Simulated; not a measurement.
# Dielectric response of BaF2 (110) films, part 3 of 4

How well do thin fluorite BaF2 (110) films screen a perpendicular field?

Plane-wave DFT, PBE, built-in PAW (set soft_1); PAW set soft_1 (the session's first sound run).

So far. Step 8 (Response with the atoms relaxed, 12 atoms, units 4): The induced dipole is that of a conductor 8.39 Å thick. Step 9 (Relaxing the slab, 18 atoms, units 6): The gap is 5.59 eV, with the valence edge 6.39 eV and the conduction edge 0.80 eV under the upper vacuum level.

### Step 10. Single point, 18 atoms, units 6, field 0.05 V/Å

input.yaml reads:

```yaml
crystal:
  lattice:
    - [4.38406204, 0.0, 0.0]
    - [0.0, 6.2, 0.0]
    - [0.0, 0.0, 28.9601551084]
  atoms:
    - { symbol: Ba, position: [0.5, 0.5, 0.313586511] }
    - { symbol: F, position: [0.0, 0.7340477379, 0.310446207] }
    - { symbol: F, position: [0.0, 0.2659522621, 0.310446207] }
    - { symbol: Ba, position: [0.0, 0.0, 0.3821195672] }
    - { symbol: F, position: [0.5, 0.2528448374, 0.385295758] }
    - { symbol: F, position: [0.5, 0.7471551626, 0.385295758] }
    - { symbol: Ba, position: [0.5, 0.5, 0.4630318136] }
    - { symbol: F, position: [0.0, 0.7513051391, 0.4611159708] }
    - { symbol: F, position: [0.0, 0.2486948609, 0.4611159708] }
    - { symbol: Ba, position: [0.0, 0.0, 0.5369681861] }
    - { symbol: F, position: [0.5, 0.2513051368, 0.5388840291] }
    - { symbol: F, position: [0.5, 0.7486948632, 0.5388840291] }
    - { symbol: Ba, position: [0.5, 0.5, 0.6178804327] }
    - { symbol: F, position: [0.0, 0.7528448369, 0.6147042419] }
    - { symbol: F, position: [0.0, 0.2471551631, 0.6147042419] }
    - { symbol: Ba, position: [0.0, 0.0, 0.6864134892] }
    - { symbol: F, position: [0.5, 0.2340477384, 0.6895537934] }
    - { symbol: F, position: [0.5, 0.7659522616, 0.6895537934] }
kpoints:
  mp_grid: { grid: [6, 4, 1] }
hamiltonian:
  xc: pbe
  pseudopotentials: { kind: paw, paw: { folder: soft_1 } }
scf:
  occupations: { method: fixed }
  convergence: { dr2_threshold: 1.0e-10 }
efield:
  axis: 3
  dipole_correction: true
  ramp_position: 0.97
  ramp_width: 0.06
  amplitude: 0.05
output:
  write_potential: true
  write_density: true
  volumetric_format: npy
```

Command:

```console
> dft run input.yaml --threads 4 --pin off --max-ram 8192MiB --backend cpu --events-out ev --progress --plain --runs-dir out
```

Numbers of over 12 decimals in the logs are rounded to 6 here.

Output:

```text
[...]
Crystal: 18 atoms, lattice volume = 787.171 Å³
Basis set: ecut = 420 eV, 15419 PW (Γ)
Bands: 90, of which v1, the nominal top of the filled ones, is band 72 counted from 1 (71 counted from 0)
Symmetry: 4 space group operations
k-points: 12 of 24
[...]
k-point 0: bands = [... 68 lower, -2.1008, -2.0190, -1.9698, -1.7912, 3.5100, 3.9008, 4.4959, 4.9343, ... 14 higher]
  k-point 1: bands = [... 68 lower, -2.1233, -2.1206, -1.9333, -1.9030, 3.7520, 4.1519, 4.7736, 5.1178, ... 14 higher]
  k-point 2: bands = [... 68 lower, -2.1882, -2.1279, -1.9927, -1.9011, 4.1987, 4.5905, 4.7057, 5.1069, ... 14 higher]
  k-point 11: bands = [... 68 lower, -2.1442, -2.1222, -2.0688, -2.0537, 5.2661, 5.2951, 5.4348, 5.5304, ... 14 higher]
[key lines of the parts left out:]
SCF converged after 13 iterations
Free energy (F): -45434.051919 eV
Fermi energy:    -1.790294 eV
Dipole field:    D = 0.013558 V/Å  (p = 0.058979 e·Å, saw-weighted, corrected)
```

Wall time 43 s (4 threads of Arm Neoverse V1, shared host); peak memory 2 GiB; 2.8 min of CPU time.

The dipole is 0.0590 e·Å, and the gap on the mesh 5.300 eV.

### Step 11. Atoms held, 18 atoms, units 6, field -0.05 V/Å

input.yaml, as its differences from that of step 10:

```diff
@@ -37,3 +37,3 @@
   ramp_width: 0.06
-  amplitude: 0.05
+  amplitude: -0.05
 output:
```

Output:

```text
[...]
Crystal: 18 atoms, lattice volume = 787.171 Å³
Basis set: ecut = 420 eV, 15419 PW (Γ)
Bands: 90, of which v1, the nominal top of the filled ones, is band 72 counted from 1 (71 counted from 0)
Symmetry: 4 space group operations
k-points: 12 of 24
[...]
k-point 0: bands = [... 68 lower, -2.1008, -2.0190, -1.9698, -1.7912, 3.5097, 3.9010, 4.4962, 4.9343, ... 14 higher]
  k-point 1: bands = [... 68 lower, -2.1233, -2.1206, -1.9333, -1.9030, 3.7518, 4.1521, 4.7739, 5.1177, ... 14 higher]
  k-point 2: bands = [... 68 lower, -2.1882, -2.1279, -1.9926, -1.9011, 4.1988, 4.5905, 4.7050, 5.1075, ... 14 higher]
  k-point 11: bands = [... 68 lower, -2.1442, -2.1222, -2.0688, -2.0537, 5.2662, 5.2949, 5.4347, 5.5306, ... 14 higher]
[key lines of the parts left out:]
SCF converged after 13 iterations
Free energy (F): -45434.051919 eV
Fermi energy:    -1.790278 eV
Dipole field:    D = -0.013558 V/Å  (p = -0.058981 e·Å, saw-weighted, corrected)
```

It took 43 s on 4 threads; peak memory 2 GiB; 2.8 min of CPU time.

The dipole is -0.0590 e·Å, and the gap on the mesh 5.300 eV.

### Step 12. Response with the atoms held, 18 atoms, units 6

This step: plane-wave DFT, PBE, built-in PAW (set soft_1); response to a field along the normal, atoms held; PAW set soft_1.

Local field over the applied field, running mean. From the potentials at -0.05 and 0.05 V/Å; running mean over 2.192 Å, taken twice. Table of local field over applied field by z:

| z (Å) | local field over applied field |
| --- | --- |
| 5 | 0.998 |
| 6 | 0.977 |
| 7 | 0.871 |
| 8 | 0.657 |
| 9 | 0.465 |
| 10 | 0.399 |
| 11 | 0.411 |
| 12 | 0.431 |
| 13 | 0.431 |
| 14 | 0.423 |
| 15 | 0.423 |
| 16 | 0.431 |
| 17 | 0.431 |
| 18 | 0.410 |
| 19 | 0.400 |
| 20 | 0.471 |
| 21 | 0.666 |
| 22 | 0.878 |
| 23 | 0.979 |
| 24 | 0.998 |

The induced dipole is that of a conductor 7.85 Å thick.

### Step 13. Relaxing the slab, 27 atoms, units 9

This step: plane-wave DFT, PBE, built-in PAW (set soft_1); PAW set soft_1.

System of this step: BaF2 (110), 9 units. The cell holds 27 atoms: 9 Ba and 18 F. Its edges and angles: a = 4.384 Å, b = 6.200 Å, c = 35.536 Å, α = 90.0°, β = 90.0°, γ = 90.0°. It derives from BaF2 (fluorite BaF2). Vacuum lies along c.

The next thickness, treated alike, so that differences show the interior and the faces cancel.

input.yaml reads:

```yaml
crystal:
  lattice:
    - [4.38406204, 0.0, 0.0]
    - [0.0, 6.2, 0.0]
    - [0.0, 0.0, 35.5362481734]
  atoms:
    - { symbol: Ba, position: [0.5, 0.5, 0.2532625266] }
    - { symbol: F, position: [0.0, 0.75, 0.2532625266] }
    - { symbol: F, position: [0.0, 0.25, 0.2532625266] }
    - { symbol: Ba, position: [0.0, 0.0, 0.314946895] }
    - { symbol: F, position: [0.5, 0.25, 0.314946895] }
    - { symbol: F, position: [0.5, 0.75, 0.314946895] }
    - { symbol: Ba, position: [0.5, 0.5, 0.3766312633] }
    - { symbol: F, position: [0.0, 0.75, 0.3766312633] }
    - { symbol: F, position: [0.0, 0.25, 0.3766312633] }
    - { symbol: Ba, position: [0.0, 0.0, 0.4383156317] }
    - { symbol: F, position: [0.5, 0.25, 0.4383156317] }
    - { symbol: F, position: [0.5, 0.75, 0.4383156317] }
    - { symbol: Ba, position: [0.5, 0.5, 0.5] }
    - { symbol: F, position: [0.0, 0.75, 0.5] }
    - { symbol: F, position: [0.0, 0.25, 0.5] }
    - { symbol: Ba, position: [0.0, 0.0, 0.5616843683] }
    - { symbol: F, position: [0.5, 0.25, 0.5616843683] }
    - { symbol: F, position: [0.5, 0.75, 0.5616843683] }
    - { symbol: Ba, position: [0.5, 0.5, 0.6233687367] }
    - { symbol: F, position: [0.0, 0.75, 0.6233687367] }
    - { symbol: F, position: [0.0, 0.25, 0.6233687367] }
    - { symbol: Ba, position: [0.0, 0.0, 0.685053105] }
    - { symbol: F, position: [0.5, 0.25, 0.685053105] }
    - { symbol: F, position: [0.5, 0.75, 0.685053105] }
    - { symbol: Ba, position: [0.5, 0.5, 0.7467374734] }
    - { symbol: F, position: [0.0, 0.75, 0.7467374734] }
    - { symbol: F, position: [0.0, 0.25, 0.7467374734] }
kpoints:
  mp_grid: { grid: [6, 4, 1] }
hamiltonian:
  xc: pbe
  pseudopotentials: { kind: paw, paw: { folder: soft_1 } }
scf:
  occupations: { method: fixed }
  convergence: { dr2_threshold: 1.0e-09 }
efield:
  axis: 3
  dipole_correction: true
  ramp_position: 0.97
  ramp_width: 0.06
relax:
  f_tol: 0.003
  max_steps: 100
output:
  eigenvalues: true
  dos: { projected: true, e_range: [-7, 7] }
  write_potential: true
  write_density: true
  volumetric_format: npy
checkpoint:
  write: rel9.run
  compress: false
  write_wavefunctions: false
```

Output:

```text
[...]
Crystal: 27 atoms, lattice volume = 965.917 Å³
Basis set: ecut = 420 eV, 18889 PW (Γ), exchange–correlation on 60×90×480 points (8 copies of the dense FFT grid, shifted against one another)
Bands: 135, of which v1, the nominal top of the filled ones, is band 108 counted from 1 (107 counted from 0)
Symmetry: 4 space group operations
k-points: 12 of 24
[...]
- { symbol: Ba, position: [0.500000, 0.500000, 0.624365] }
[...]
- { symbol: Ba, position: [0, 1.5816320974153704e-18, 0.689770] }
    - { symbol: F, position: [0.500000, 0.252779, 0.687429] }
    - { symbol: F, position: [0.500000, 0.747221, 0.687429] }
    - { symbol: Ba, position: [0.500000, 0.500000, 0.745895] }
    - { symbol: F, position: [0, 0.734039, 0.748333] }
    - { symbol: F, position: [0, 0.265961, 0.748333] }
[key lines of the parts left out:]
SCF converged after 8 iterations
Free energy (F): -68151.766612 eV
Fermi energy:    -0.884354 eV
Dipole field:    D = 0.000000 V/Å  (p = 0.000000 e·Å, saw-weighted, corrected)
Work function:   Φ+ = 6.3764 eV   Φ− = 6.3763 eV
```

The job ended after 9.5 min (4 threads; peak memory 3.1 GiB).

The steps of the relaxation:

| step | energy less that of the first step (eV) | largest force component (eV/Å) |
| --- | --- | --- |
| 1 | 0.0000 | 0.6407 |
| 2 | 0.0154 | 0.9938 |
| 3 | -0.2210 | 0.2022 |
| 4 | -0.2187 | 0.2875 |
| 5 | -0.2326 | 0.0211 |
| 6 | -0.2353 | 0.0094 |
| 7 | -0.2354 | 0.0043 |
| 8 | -0.2354 | 0.0010 |

Relaxation steps 2, 4 were tried and not accepted.

Forces are held to the 4 operations that the run works with; a distortion that breaks them can't arise in this run.

The atoms that moved most (Å):

| atom | dx | dy | dz | length |
| --- | --- | --- | --- | --- |
| Ba22 | 0.000 | 0.000 | 0.168 | 0.168 |
| Ba4 | 0.000 | 0.000 | -0.168 | 0.168 |
| F26 | 0.000 | -0.099 | 0.057 | 0.114 |
| F27 | 0.000 | 0.099 | 0.057 | 0.114 |
| F2 | 0.000 | -0.099 | -0.057 | 0.114 |
| F3 | 0.000 | 0.099 | -0.057 | 0.114 |
| F24 | 0.000 | -0.017 | 0.084 | 0.086 |
| F23 | 0.000 | 0.017 | 0.084 | 0.086 |

Running mean over 2.192 Å of the planar mean; the ramp of the sawtooth is left out. Electron's electrostatic potential energy less the highest filled level against z:

| z (Å) | electron's electrostatic potential energy less the highest filled level (eV) |
| --- | --- |
| 4 | 6.38 |
| 5 | 6.38 |
| 6 | 6.37 |
| 7 | 6.15 |
| 8 | 2.86 |
| 9 | 0.0967 |
| 10 | -0.860 |
| 11 | -0.339 |
| 12 | 0.282 |
| 13 | 0.0833 |
| 14 | -0.0949 |
| 15 | -0.156 |
| 16 | -0.0761 |
| 17 | 0.0216 |
| 18 | -0.0631 |
| 19 | 0.0382 |
| 20 | -0.148 |
| 21 | -0.0952 |
| 22 | -0.0715 |
| 23 | 0.279 |
| 24 | 0.0237 |
| 25 | -0.694 |
| 26 | -0.543 |
| 27 | 0.866 |
| 28 | 5.02 |
| 29 | 6.33 |
| 30 | 6.37 |
| 31 | 6.38 |
| 32 | 6.38 |

The relaxation took 8 steps and lowered the energy by 0.24 eV; the largest force on the free atoms ends at 0.0010 eV/Å.

The gap is 5.59 eV, with the valence edge 6.38 eV and the conduction edge 0.79 eV under the upper vacuum level.

### Step 14. Single point, 27 atoms, units 9, field 0.05 V/Å

input.yaml reads:

```yaml
crystal:
  lattice:
    - [4.38406204, 0.0, 0.0]
    - [0.0, 6.2, 0.0]
    - [0.0, 0.0, 35.5362481734]
  atoms:
    - { symbol: Ba, position: [0.5, 0.5, 0.2541045551] }
    - { symbol: F, position: [0.0, 0.7340388759, 0.2516667116] }
    - { symbol: F, position: [0.0, 0.2659611241, 0.2516667116] }
    - { symbol: Ba, position: [0.0, 0.0, 0.3102303282] }
    - { symbol: F, position: [0.5, 0.2527792108, 0.3125712697] }
    - { symbol: F, position: [0.5, 0.7472207892, 0.3125712697] }
    - { symbol: Ba, position: [0.5, 0.5, 0.3756353904] }
    - { symbol: F, position: [0.0, 0.7513482575, 0.3746175884] }
    - { symbol: F, position: [0.0, 0.2486517425, 0.3746175884] }
    - { symbol: Ba, position: [0.0, 0.0, 0.4371452345] }
    - { symbol: F, position: [0.5, 0.2511893744, 0.4375448655] }
    - { symbol: F, position: [0.5, 0.7488106256, 0.4375448655] }
    - { symbol: Ba, position: [0.5, 0.5, 0.4999999998] }
    - { symbol: F, position: [0.0, 0.751345895, 0.4999999998] }
    - { symbol: F, position: [0.0, 0.248654105, 0.4999999998] }
    - { symbol: Ba, position: [0.0, 0.0, 0.5628547652] }
    - { symbol: F, position: [0.5, 0.2511893747, 0.5624551343] }
    - { symbol: F, position: [0.5, 0.7488106253, 0.5624551343] }
    - { symbol: Ba, position: [0.5, 0.5, 0.6243646095] }
    - { symbol: F, position: [0.0, 0.7513482576, 0.6253824114] }
    - { symbol: F, position: [0.0, 0.2486517424, 0.6253824114] }
    - { symbol: Ba, position: [0.0, 0.0, 0.6897696719] }
    - { symbol: F, position: [0.5, 0.2527792114, 0.6874287306] }
    - { symbol: F, position: [0.5, 0.7472207886, 0.6874287306] }
    - { symbol: Ba, position: [0.5, 0.5, 0.7458954455] }
    - { symbol: F, position: [0.0, 0.7340388764, 0.7483332887] }
    - { symbol: F, position: [0.0, 0.2659611236, 0.7483332887] }
kpoints:
  mp_grid: { grid: [6, 4, 1] }
hamiltonian:
  xc: pbe
  pseudopotentials: { kind: paw, paw: { folder: soft_1 } }
scf:
  occupations: { method: fixed }
  convergence: { dr2_threshold: 1.0e-10 }
efield:
  axis: 3
  dipole_correction: true
  ramp_position: 0.97
  ramp_width: 0.06
  amplitude: 0.05
output:
  write_potential: true
  write_density: true
  volumetric_format: npy
```

Output:

```text
[...]
Crystal: 27 atoms, lattice volume = 965.917 Å³
Basis set: ecut = 420 eV, 18889 PW (Γ)
Bands: 135, of which v1, the nominal top of the filled ones, is band 108 counted from 1 (107 counted from 0)
Symmetry: 4 space group operations
k-points: 12 of 24
[...]
k-point 0: bands = [... 104 lower, -1.0702, -1.0140, -0.8792, -0.7000, 4.4425, 4.9728, 5.4499, 5.7196, ... 23 higher]
  k-point 1: bands = [... 104 lower, -1.1743, -1.0320, -0.8428, -0.8124, 4.6837, 5.2246, 5.7363, 6.0557, ... 23 higher]
  k-point 2: bands = [... 104 lower, -1.1700, -1.1124, -0.9020, -0.8104, 5.1291, 5.6384, 5.6631, 6.1818, ... 23 higher]
  k-point 11: bands = [... 104 lower, -1.0547, -1.0321, -0.9788, -0.9646, 6.1938, 6.2502, 6.3663, 6.4057, ... 23 higher]
[key lines of the parts left out:]
SCF converged after 13 iterations
Free energy (F): -68151.769329 eV
Fermi energy:    -0.699199 eV
Dipole field:    D = 0.016439 V/Å  (p = 0.087750 e·Å, saw-weighted, corrected)
```

The job ended after 91 s (4 threads; peak memory 3.3 GiB; 6 min of CPU time).

The dipole is 0.0878 e·Å, and the gap on the mesh 5.142 eV.

### Step 15. Atoms held, 27 atoms, units 9, field -0.05 V/Å

input.yaml, as its differences from that of step 14:

```diff
@@ -46,3 +46,3 @@
   ramp_width: 0.06
-  amplitude: 0.05
+  amplitude: -0.05
 output:
```

Output:

```text
[...]
Crystal: 27 atoms, lattice volume = 965.917 Å³
Basis set: ecut = 420 eV, 18889 PW (Γ)
Bands: 135, of which v1, the nominal top of the filled ones, is band 108 counted from 1 (107 counted from 0)
Symmetry: 4 space group operations
k-points: 12 of 24
[...]
k-point 0: bands = [... 104 lower, -1.0702, -1.0140, -0.8792, -0.7000, 4.4425, 4.9728, 5.4499, 5.7196, ... 23 higher]
  k-point 1: bands = [... 104 lower, -1.1743, -1.0320, -0.8428, -0.8124, 4.6837, 5.2246, 5.7363, 6.0557, ... 23 higher]
  k-point 2: bands = [... 104 lower, -1.1700, -1.1124, -0.9020, -0.8104, 5.1291, 5.6384, 5.6631, 6.1818, ... 23 higher]
  k-point 11: bands = [... 104 lower, -1.0547, -1.0321, -0.9788, -0.9646, 6.1938, 6.2502, 6.3663, 6.4057, ... 23 higher]
[key lines of the parts left out:]
SCF converged after 13 iterations
Free energy (F): -68151.769329 eV
Fermi energy:    -0.699200 eV
Dipole field:    D = -0.016439 V/Å  (p = -0.087750 e·Å, saw-weighted, corrected)
```

It took 92 s on 4 threads; peak memory 3.3 GiB.

The dipole is -0.0878 e·Å, and the gap on the mesh 5.142 eV.

### Step 16. Response with the atoms held, 27 atoms, units 9

This step: plane-wave DFT, PBE, built-in PAW (set soft_1); response to a field along the normal, atoms held; PAW set soft_1.

Local field over the applied field, running mean. From the potentials at -0.05 and 0.05 V/Å; running mean over 2.192 Å, taken twice. Local field over applied field against z:

| z (Å) | local field over applied field |
| --- | --- |
| 4 | 1.000 |
| 5 | 0.997 |
| 6 | 0.974 |
| 7 | 0.862 |
| 8 | 0.645 |
| 9 | 0.459 |
| 10 | 0.399 |
| 11 | 0.412 |
| 12 | 0.431 |
| 13 | 0.430 |
| 14 | 0.425 |
| 15 | 0.424 |
| 16 | 0.426 |
| 17 | 0.427 |
| 18 | 0.426 |
| 19 | 0.427 |
| 20 | 0.425 |
| 21 | 0.424 |
| 22 | 0.427 |
| 23 | 0.432 |
| 24 | 0.424 |
| 25 | 0.403 |
| 26 | 0.412 |
| 27 | 0.532 |
| 28 | 0.753 |
| 29 | 0.930 |
| 30 | 0.990 |
| 31 | 0.999 |

The induced dipole is that of a conductor 11.68 Å thick.

### Step 17. Field on, atoms free, 27 atoms, units 9, field 0.05 V/Å

This step: plane-wave DFT, PBE, built-in PAW (set soft_1); PAW set soft_1.

The same pair of relaxations in the field for this thickness.

input.yaml, as its differences from that of step 15:

```diff
@@ -46,3 +46,6 @@
   ramp_width: 0.06
-  amplitude: -0.05
+  amplitude: 0.05
+relax:
+  f_tol: 0.0006
+  max_steps: 70
 output:
```

Output:

```text
[...]
Crystal: 27 atoms, lattice volume = 965.917 Å³
Basis set: ecut = 420 eV, 18889 PW (Γ), exchange–correlation on 60×90×480 points (8 copies of the dense FFT grid, shifted against one another)
Bands: 135, of which v1, the nominal top of the filled ones, is band 108 counted from 1 (107 counted from 0)
Symmetry: 4 space group operations
k-points: 12 of 24
[...]
- { symbol: Ba, position: [0, 0, 0.562941] }
[...]
- { symbol: Ba, position: [0.500000, 0.500000, 0.624467] }
[...]
- { symbol: Ba, position: [0, 0, 0.689840] }
    - { symbol: F, position: [0.500000, 0.252863, 0.687421] }
    - { symbol: F, position: [0.500000, 0.747137, 0.687421] }
    - { symbol: Ba, position: [0.500000, 0.500000, 0.746020] }
    - { symbol: F, position: [0, 0.733956, 0.748224] }
    - { symbol: F, position: [0, 0.266044, 0.748224] }
[key lines of the parts left out:]
SCF converged after 6 iterations
Free energy (F): -68151.770068 eV
Fermi energy:    -0.844242 eV
Dipole field:    D = 0.025899 V/Å  (p = 0.138247 e·Å, saw-weighted, corrected)
```

Run time: 3.7 min. Hardware: 4 threads; peak memory 2.9 GiB.

Hardly anything moved in the relaxation; the energy changed by under 0.2 meV an atom.

The relaxation took 4 steps and lowered the energy by 0.0013 eV; the largest force on the free atoms ends at 3.9e-4 eV/Å.

The dipole is 0.138 e·Å, and the gap on the mesh 5.447 eV.

### Step 18. Relaxing in the field, 27 atoms, units 9, field -0.05 V/Å

The opposite sign, again from the field-free geometry; the difference of the two cancels what relaxes without a field.

input.yaml, as its differences from that of step 17:

```diff
@@ -46,3 +46,3 @@
   ramp_width: 0.06
-  amplitude: 0.05
+  amplitude: -0.05
 relax:
```

Output:

```text
[...]
Crystal: 27 atoms, lattice volume = 965.917 Å³
Basis set: ecut = 420 eV, 18889 PW (Γ), exchange–correlation on 60×90×480 points (8 copies of the dense FFT grid, shifted against one another)
Bands: 135, of which v1, the nominal top of the filled ones, is band 108 counted from 1 (107 counted from 0)
Symmetry: 4 space group operations
k-points: 12 of 24
[...]
- { symbol: Ba, position: [0, 0, 0.562764] }
[...]
- { symbol: Ba, position: [0.500000, 0.500000, 0.624256] }
[...]
- { symbol: Ba, position: [0, 0, 0.689694] }
    - { symbol: F, position: [0.500000, 0.252685, 0.687429] }
    - { symbol: F, position: [0.500000, 0.747315, 0.687429] }
    - { symbol: Ba, position: [0.500000, 0.500000, 0.745765] }
    - { symbol: F, position: [0, 0.734101, 0.748435] }
    - { symbol: F, position: [0, 0.265899, 0.748435] }
[key lines of the parts left out:]
SCF converged after 6 iterations
Free energy (F): -68151.770068 eV
Fermi energy:    -0.844242 eV
Dipole field:    D = -0.025899 V/Å  (p = -0.138247 e·Å, saw-weighted, corrected)
```

Wall time 3.8 min (4 threads); peak memory 2.9 GiB.

No atom moved by 0.005 Å in the relaxation.

The relaxation took 4 steps and lowered the energy by 0.0013 eV; the largest force on the free atoms ends at 3.9e-4 eV/Å.

The dipole is -0.138 e·Å, and the gap on the mesh 5.447 eV.

### Step 19. Response with the atoms relaxed, 27 atoms, units 9

This step: plane-wave DFT, PBE, built-in PAW (set soft_1); response to a field along the normal, atoms relaxed; PAW set soft_1.

Numbers from this step:

```
equivalent conductor thickness p/(ε₀AE) : 18.41 Å
inner field over outer field            : 0.1045
local ε in the middle                   : 9.567
```

Local field over the applied field, running mean. From the potentials at -0.05 and 0.05 V/Å; running mean over 2.192 Å, taken twice. Table of local field over applied field by z:

| z (Å) | local field over applied field |
| --- | --- |
| 4 | 1.000 |
| 5 | 0.998 |
| 6 | 0.989 |
| 7 | 0.816 |
| 8 | 0.387 |
| 9 | 0.0473 |
| 10 | -0.0162 |
| 11 | 0.104 |
| 12 | 0.209 |
| 13 | 0.116 |
| 14 | 0.0543 |
| 15 | 0.106 |
| 16 | 0.131 |
| 17 | 0.104 |
| 18 | 0.103 |
| 19 | 0.122 |
| 20 | 0.116 |
| 21 | 0.0859 |
| 22 | 0.0805 |
| 23 | 0.142 |
| 24 | 0.191 |
| 25 | 0.0711 |
| 26 | -0.0718 |
| 27 | 0.173 |
| 28 | 0.626 |
| 29 | 0.919 |
| 30 | 0.994 |
| 31 | 0.999 |

The induced dipole is that of a conductor 18.41 Å thick.

[end of part 3 of 4]

[Logs are printed without paths, hosts, clocks, repeated set-up lines and the standing remarks that a program may print on its own settings, such as how far it seeks lower states.]

[Hosts, paths, dates, database ids (printed as entryN), source tags and the programs' standing remarks are cut or masked in the printed files.]

[Maps of the electrostatic potential energy from the program leave out the sawtooth potential of an applied field or a dipole correction, so their vacuum need not be flat; planar profiles and work functions include it.]
